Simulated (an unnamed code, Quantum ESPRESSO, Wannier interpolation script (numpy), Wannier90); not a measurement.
# 1 ML Cr on Nb(001), 1 substrate layers: Hall conductivities by two programs, part 2 of 2

Aim: run one cell of 1 ML Cr on Nb(001), 1 substrate layers through two programs and see how far the Hall conductivities agree.

unnamed code, and Quantum ESPRESSO with Wannier90; PBE, plane waves, spinors with spin–orbit coupling; Wannier interpolation.

So far. Step 4 (Berry-phase sums): On the meshes from coarse to fine the spin Hall component z:xy at 300 K reads 0.414, 0.331 and 0.259 (hbar/e) e²/h. The last step changes it by about 28 %, so the sum is not converged. Step 5 (Self-consistent run, Quantum ESPRESSO): The run ends ferrimagnetic, in the typed pattern.

**8. Wannier90**

Level of this step: PBE plane-wave DFT on spinors with spin-orbit coupling, PseudoDojo norm-conserving fully relativistic potentials; Wannier functions (Wannier90).

The subspace is chosen for smoothness across the zone with the frozen states kept; with no localisation steps the functions are the projections of the trial orbitals on that subspace.

File w.win:

```
num_wann = 36
num_bands = 160
exclude_bands = 1-16
dis_win_max = 31.23
dis_froz_max = 3.36
dis_num_iter = 100
dis_conv_tol = 1e-7
dis_mix_ratio = 0.8
num_iter = 0
conv_tol = 1e-6
conv_window = 4
num_print_cycles = 50
guiding_centres = true
spinors = true
spn_formatted = true
write_u_matrices = true
begin projections
f=0.000000,0.000000,0.455545:s;p;d
f=0.500000,0.500000,0.544455:s;p;d
end projections
begin unit_cell_cart
ang
 3.32790000 0.00000000 0.00000000
 0.00000000 3.32790000 0.00000000
 0.00000000 0.00000000 15.36620200
end unit_cell_cart
begin atoms_frac
Nb 0.00000000 0.00000000 0.45554500
Cr 0.50000000 0.50000000 0.54445500
end atoms_frac
mp_grid = 4 4 1
begin kpoints
 0.0000000000 0.0000000000 0.0000000000
 0.0000000000 0.2500000000 0.0000000000
 0.0000000000 0.5000000000 0.0000000000
 ... (the rest of the uniform mesh)
end kpoints
```

Run with:

```
OMP_NUM_THREADS=1 mpirun -n 2 wannier90.x w > wannier90.out
```

The log of the run:

```text
[excerpt: banners, tables of k-points and intermediate centres left out]
                                    SYSTEM
                                    ------
                              Lattice Vectors (Ang)
                    a_1     3.327900   0.000000   0.000000
                    a_2     0.000000   3.327900   0.000000
                    a_3     0.000000   0.000000  15.366202
                   Unit Cell Volume:     170.17943  (Ang^3)
                        Reciprocal-Space Vectors (Ang^-1)
                    b_1     1.888033   0.000000   0.000000
[...]
 All done: wannier90 exiting
```

Wannier90's subspace iteration was stopped at its cap, which is common practice; the check of the interpolation is the first test of the model.

Numbers from this step:

```
gauge-invariant spread : 36.26 Å²
diagonal spread        : 0.08647 Å²
off-diagonal spread    : 28.52 Å²
total spread           : 64.87 Å²
```

Interpolated by postw90 (geninterp) along a path through the zone, the model misses the run's bands near the Fermi energy by 20 meV r.m.s. (104 meV at most).

**9. Interpolation on dense meshes**

The same sums are made on Wannier90's model.

A script takes Wannier90's subspace and gauge as they are, with no iterations of its own, and reads the exact spin matrices. Pairs of states closer than 0.02 eV are damped in the spin and orbital sums (the key broadening serves the optics alone). Meshes are rounded to multiples of the Wannier mesh, and the results are averaged over the point group, which imposes its zeros and equalities. The cell holds 15.4 Å along the normal, vacuum included. Logs give S/cm of that cell; tables and results give the sheet's conductance, and components with a current or field along the normal have no meaning. The axis is that of the majority spin, which the programs print as a positive magnetization.

File berry.in:

```
seed = w
model = wannier90
reduce_mesh = true
fermi_energy = 0.36387
temperature = 300
threads = 2
electrons = 11
moments = 0.000 0.000 -1.195  -0.000 -0.000 2.881
meshes = 48 48 1  104 104 1  156 156 1
outer_window = -4.5 31.23
frozen_window = -4.5 3.36
broadening = 0.05
plane = -0.5 -0.5 -0.0  1 0 0  0 1 0
plane_points = 61
node_window = 0.2
node_mesh = 14
```

Run with:

```
python berry.py berry.in
```

The log of the run:

```text
Wannier interpolation of Berry-phase quantities

 bands 160, functions 36, k-points 16 (4 4 1), neighbours 6
 states in the outer window: 134 to 159; frozen: 20 to 23
 subspace: Omega_I = 36.2591 A^2 [...]; least singular value of the projections 1.10e-01; [...]; share on the trial orbitals 0.9382
 total spread 64.8677 A^2
   n      centre (A)                     spread (A^2)
   1    0.0000    0.0000    7.0658     3.2134
   2    0.0000    0.0000    7.0528     2.9517
   3    0.0000    0.0000    6.8089     3.3334
   4    0.0000    0.0000    6.7388     3.3139
   5    0.0000    0.0000    6.8157     3.1106
   6    0.0000    0.0000    6.6019     2.7791
[...]
sums are averaged over 8 operations of the point group (4 with time reversal)
 Fermi level of the model for 11 electrons at 300 K: 0.3397 eV (-24 meV from the typed one)
 model ready after 2 s

 anomalous Hall conductivity at the Fermi level (S/cm)
   mesh            T = 0: yz          zx          xy    |  T: yz          zx          xy       seconds   points summed
   48   48    1          0.0         0.0       -61.5  |         0.0         0.0      -409.6       2.7      2304
  104  104    1          0.0         0.0      -103.1  |         0.0         0.0      -344.8       2.0      1680
  156  156    1          0.0         0.0      -101.3  |         0.0         0.0      -222.6       4.1      3360
 mesh 48 48 1: spin Hall z:xy x:yz y:zx     110.4      -2.7       9.6; orbital     661.2      -4.1     313.7; Nernst   0.000   0.000   1.379
 mesh 104 104 1: spin Hall z:xy x:yz y:zx      97.6      -2.7       9.3; orbital     662.1      -4.1     309.4; Nernst   0.000   0.000   1.661
 mesh 156 156 1: spin Hall z:xy x:yz y:zx      76.2      -2.7       8.6; orbital     653.0      -4.1     308.9; Nernst   0.000   0.000   0.496
 largest part removed by the averaging on the shifted mesh 48 48 1 (noise of model and mesh): ahc 0, shc 3, ohc 8

 at the Fermi level, T = 300 K: states below 11.000, density of states 3.012 /eV a cell
 anomalous Nernst conductivity yz zx xy (A/(m K)):     0.000     0.000     0.496
 plasma energies xx yy zz (eV):    2.298    2.298    0.000
 spin moment of the model (muB):    0.000    0.000    1.180
 orbital moment about the atoms (muB):   0.0000   0.0000   0.0324
 spin Hall conductivity ((hbar/e) S/cm); rows current, columns field
   x         0.0        0.0        0.0
             0.0        0.0       -2.7
             0.0       -8.6        0.0
   y         0.0        0.0        2.7
             0.0        0.0        0.0
             8.6        0.0        0.0
   z         0.0       76.2        0.0
           -76.2        0.0        0.0
             0.0        0.0        0.0
 orbital (atom-centred) Hall conductivity ((hbar/e) S/cm); rows current, columns field
   x         0.0        0.0        0.0
             0.0        0.0       -4.1
             0.0     -308.9        0.0
   y         0.0        0.0        4.1
             0.0        0.0        0.0
           308.9        0.0        0.0
   z         0.0      653.0        0.0
          -653.0        0.0        0.0
             0.0        0.0        0.0
 Berry curvature dipole D_ab:   0.0000   0.0006   0.0000  -0.0006   0.0000   0.0000   0.0000   0.0000   0.0000

[...]
curvature map on 61 x 61 points: largest |Omega| x y z (A^2)        2.5        2.5      759.3

 touching points of neighbouring bands within 0.2 eV: 0 found (0 s; the search isn't exhaustive)
    k (fractional)              lower band  E-EF (eV)  Chern number

 done after 14 s
```

Elapsed: 14 s, on 2 threads; peak memory 0.24 GiB.

Counting electrons on the dense mesh moves the Fermi energy by -24 meV from the typed one; the mesh and smearing of the self-consistent run and the miss of the model all enter. All sums of the script use the moved value.

The model follows the run's bands within 1.5 eV of the Fermi energy to 20 meV r.m.s. and 104 meV at worst, inside the 50 and 400 meV that were set as limits.

On the meshes from coarse to fine the Hall conductance at 300 K reads -1.625, -1.368 and -0.883 e²/h. The last step changes it by about 55 %, so the sum is not converged.

On the meshes from coarse to fine the spin Hall component z:xy at 300 K reads 0.438, 0.387 and 0.302 (hbar/e) e²/h. The last step changes it by about 28 %, so the sum is not converged.

**10. Side by side**

Potentials: norm-conserving in the unnamed code, norm-conserving in Quantum ESPRESSO (the same PseudoDojo files). Cutoffs 1020 and 1088.5 eV, self-consistent meshes 6×6×1 and 6×6×1, smearing 0.05 and 0.05 eV.

```csv
quantity,unnamed code,Quantum ESPRESSO
"Hall conductivity, xy (e²/h)",-0.948,-0.883
spin Hall conductivity ((hbar/e) e²/h),0.259,0.302
"miss along the path near the Fermi energy, r.m.s. (eV)",0.02392,0.0199
```

The runs together. Table of anomalous Hall conductivity by shift of the Fermi energy, zero at the neutral filling:

```csv
shift of the Fermi energy (eV),unnamed code (e²/h),Quantum ESPRESSO (e²/h)
-1.50,-0.087,-0.01
-1.35,-0.144,0.658
-1.20,0.008,0.029
-1.05,-0.053,0.125
-0.95,-0.107,0.146
-0.80,0.51,0.583
-0.65,0.07,0.081
-0.50,0.036,0.082
-0.35,0.004,0.054
-0.20,-0.122,-0.12
-0.05,-0.694,-0.697
0.00,-0.948,-0.883
0.05,-0.777,-0.731
0.20,0.465,0.53
0.35,0.392,0.447
0.50,0.125,0.33
0.65,0.17,0.553
0.80,-0.042,-0.309
0.95,0.553,0.503
1.05,1.23,1.03
1.20,1.98,2.27
1.35,0.254,0.269
1.50,0.03,-0.088
```

**11. Results**

```json
{
 "Hall conductivity, xy, the unnamed code": "-0.948 e²/h",
 "Hall conductivity, xy, Quantum ESPRESSO": "-0.883 e²/h",
 "spin Hall conductivity, the unnamed code": "0.259 (hbar/e) e²/h",
 "spin Hall conductivity, Quantum ESPRESSO": "0.302 (hbar/e) e²/h"
}
```

In words: The Hall conductivities, -0.948 and -0.883, differ by 6.9 % of the larger, which lies inside the last mesh step of the sums (0.49), so no difference between the programs is shown. The spin Hall conductivities, 0.259 and 0.302, differ by 14 % of the larger, which lies inside the last mesh step of the sums (0.085), so no difference between the programs is shown. In doubt for the unnamed code: the Hall value (not converged in the mesh) and the spin Hall value (not converged in the mesh). A shift of the Fermi energy by ±0.1 eV moves the largest component of the unnamed-code model between -0.948 and -0.153 e²/h, so doping, disorder or another functional can change it much. In doubt for Quantum ESPRESSO: the Hall value (not converged in the mesh) and the spin Hall value (not converged in the mesh). Over the scan the two curves (xy) lie furthest apart at a shift of -1.35 eV (-0.144 against 0.658), which is 33 % of the larger curve's peak. Both models are summed by one script on like meshes, so this tests the states and the Wannier functions, not the sum. The spin operators differ too: projected for the unnamed code, exact for Quantum ESPRESSO. The self-consistent runs give net moments of 1.19 and 1.19 μB a cell. In the results only the spin Hall component with the spin along the moments is given; where spin–orbit splittings are small, it also hangs on the damping of close pairs (0.02 eV here). Only the intrinsic part is computed; wherever there are carriers, scattering adds side-jump and skew parts of either sign. The typed magnetic state was kept; it was not shown to be the lowest, and a real sample may order otherwise. The atoms were not relaxed.

[Logs and program files are shortened in this print: banners, set-up blocks, solver, clock and traceback lines can be left out without a mark of their own.]

[Logs are printed without paths, hosts, clocks, repeated set-up lines and the standing remarks that a program may print on its own settings, such as how far it seeks lower states.]

[Hosts, paths, dates, database ids (printed as entryN), source tags and the programs' standing remarks are cut or masked in the printed files.]

[Where a cell is said to come from a database of computed structures, the database is the Materials Project.]

[Lattice constants of own cells that a recipe calls measured were typed without a cited source.]

[This study's Quantum ESPRESSO runs used version 7.5.]
